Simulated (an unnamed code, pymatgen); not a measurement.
**What does BaTi₃Ni look like in a diffractometer?**

```
sample
1.0
    4.2575089100     0.0000000000     0.0000000000
    0.0000000000     4.2575089100     0.0000000000
    0.0000000000     0.0000000000    11.8975043700
Ba Ni Ti
2 2 6
Direct
0.50000000 0.50000000 0.49620000
0.00000000 0.00000000 0.99620000
0.50000000 0.50000000 0.12052000
0.00000000 0.00000000 0.62052000
0.00000000 0.00000000 0.38962000
0.50000000 0.00000000 0.23833000
0.00000000 0.50000000 0.23833000
0.50000000 0.50000000 0.88962000
0.00000000 0.50000000 0.73833000
0.50000000 0.00000000 0.73833000
```

The structure is made up (other elements in a known structure type) and was relaxed with DFT (PBE) in that symmetry; it need not be stable.

Predict the lines for Cu Kα (mean) X-rays, λ = 1.54184 Å, 5° to 70° (all lines), with isotropic B of 1 Å² (Ba), 1.41 Å² (Ni) and 1.59 Å² (Ti).

```
2θ (°)   d (Å)      I  hkl
14.892  5.9488    9.0  002
22.176  4.0086   12.8  101
29.675  3.0105   27.7  110
30.044  2.9744    9.1  004
30.812  2.9019   86.9  103
33.357  2.6861  100.0  112
42.464  2.1288   47.7  200
42.735  2.1159    3.2  114
43.573  2.0771   40.5  105
45.242  2.0043    2.6  202
45.757  1.9829    0.0  006
48.415  1.8801    3.5  211
52.890  1.7311    6.3  204
53.377  1.7164   31.2  213
55.490  1.6560   13.5  116
58.469  1.5785    2.6  107
61.615  1.5053   12.9  220
62.447  1.4872    5.3  008
62.471  1.4867   23.4  215
63.780  1.4593    1.0  222
64.189  1.4510    0.2  206
66.332  1.4092    0.7  301
69.864  1.3463    3.8  310
```

The strongest lines are 112 at 33.36°, 103 at 30.81° and 200 at 42.46°. Calculated with pymatgen: kinematic powder X-ray diffraction, neutral independent atoms without anomalous dispersion, Lorentz-polarisation factor of an unpolarised beam without monochromator.

Intensity goes as |F|² × multiplicity × Lorentz-polarisation factor, with F = Σ f exp(−B s²) × Σ exp 2πi(hx + ky + lz) over the elements, s = sin θ/λ (f in electrons):

| hkl | s (Å⁻¹) | Ba: f·T × phase sum | Ni: f·T × phase sum | Ti: f·T × phase sum | abs F | m | LP | I |
| --- | --- | --- | --- | --- | --- | --- | --- | --- |
| 112 | 0.186 | 43.91 × (2.00-0.10i) | 21.59 × (0.11+2.00i) | 15.60 × (4.32-2.55i) | 157.6 | 8 | 21.5 | 100.0 |
| 002 | 0.084 | 51.80 × (2.00-0.10i) | 26.09 × (0.11+2.00i) | 19.77 × (-3.59-1.38i) | 40.6 | 2 | 116.1 | 9.0 |
| 204 | 0.289 | 36.06 × (1.99-0.19i) | 16.92 × (-1.99+0.22i) | 11.79 × (1.96-1.88i) | 66.3 | 8 | 7.7 | 6.3 |

For 112, |F| is 70 % of what all atoms in phase would give; for 002 it is 15 %.

Q: Which lines appear with neutrons of λ = 1.5402 Å between 5° and 60°, and how strong are they (lines of intensity 1 or more; isotropic B of 0.79 Å² (Ba), 0.84 Å² (Ni) and 1.07 Å² (Ti))?

| 2θ (°) | d (Å) | I | hkl |
| --- | --- | --- | --- |
| 14.876 | 5.9488 | 100.0 | 002 |
| 22.152 | 4.0086 | 54.3 | 101 |
| 29.642 | 3.0105 | 61.1 | 110 |
| 30.011 | 2.9744 | 7.4 | 004 |
| 30.779 | 2.9019 | 72.8 | 103 |
| 33.320 | 2.6861 | 57.7 | 112 |
| 42.417 | 2.1288 | 2.3 | 200 |
| 42.688 | 2.1159 | 3.4 | 114 |
| 43.525 | 2.0771 | 23.8 | 105 |
| 45.191 | 2.0043 | 44.1 | 202 |
| 45.706 | 1.9829 | 14.9 | 006 |
| 48.360 | 1.8801 | 23.3 | 211 |
| 52.830 | 1.7311 | 9.7 | 204 |
| 53.315 | 1.7164 | 50.0 | 213 |
| 55.426 | 1.6560 | 12.3 | 116 |
| 58.401 | 1.5785 | 11.4 | 107 |

The strongest lines are 002 at 14.88°, 103 at 30.78° and 110 at 29.64°. Calculated with pymatgen: kinematic powder neutron diffraction, constant wavelength, bound coherent scattering lengths of natural elements, Lorentz factor 1/(sin² θ cos θ), nuclear scattering alone.

Scattering powers: Ba Z = 56, b = 5.07 fm, Ni Z = 28, b = 10.3 fm and Ti Z = 22, b = -3.438 fm. Ti scatters neutrons with a negative length.

Among the lines of one family that both lists hold, without thermal factors and against the in-phase sum, |F| of 006 gains most on going from X-rays to neutrons (I = 0.0 with X-rays, 14.9 with neutrons) and that of 200 loses most (47.7 and 2.3); the two scales and wavelengths differ, so compare d, not 2θ.

Wall times of the underlying runs (BaTi3Ni), all on 4 threads of Arm Neoverse V2, shared host:

| program | run | level | atoms | k-mesh | cutoff | wall time |
| --- | --- | --- | --- | --- | --- | --- |
| pymatgen | X-ray powder pattern | – | – | – | – | 1.4 s |
| pymatgen | neutron powder pattern | – | – | – | – | 1.2 s |
| unnamed code | cell relaxation | PBE, spin-polarised | 5 | 9×9×9 | 420 eV | 5.3 min |

[Logs are printed without paths, hosts, clocks, repeated set-up lines and the standing remarks that a program may print on its own settings, such as how far it seeks lower states.]

[A formula made up here can match a known compound.]
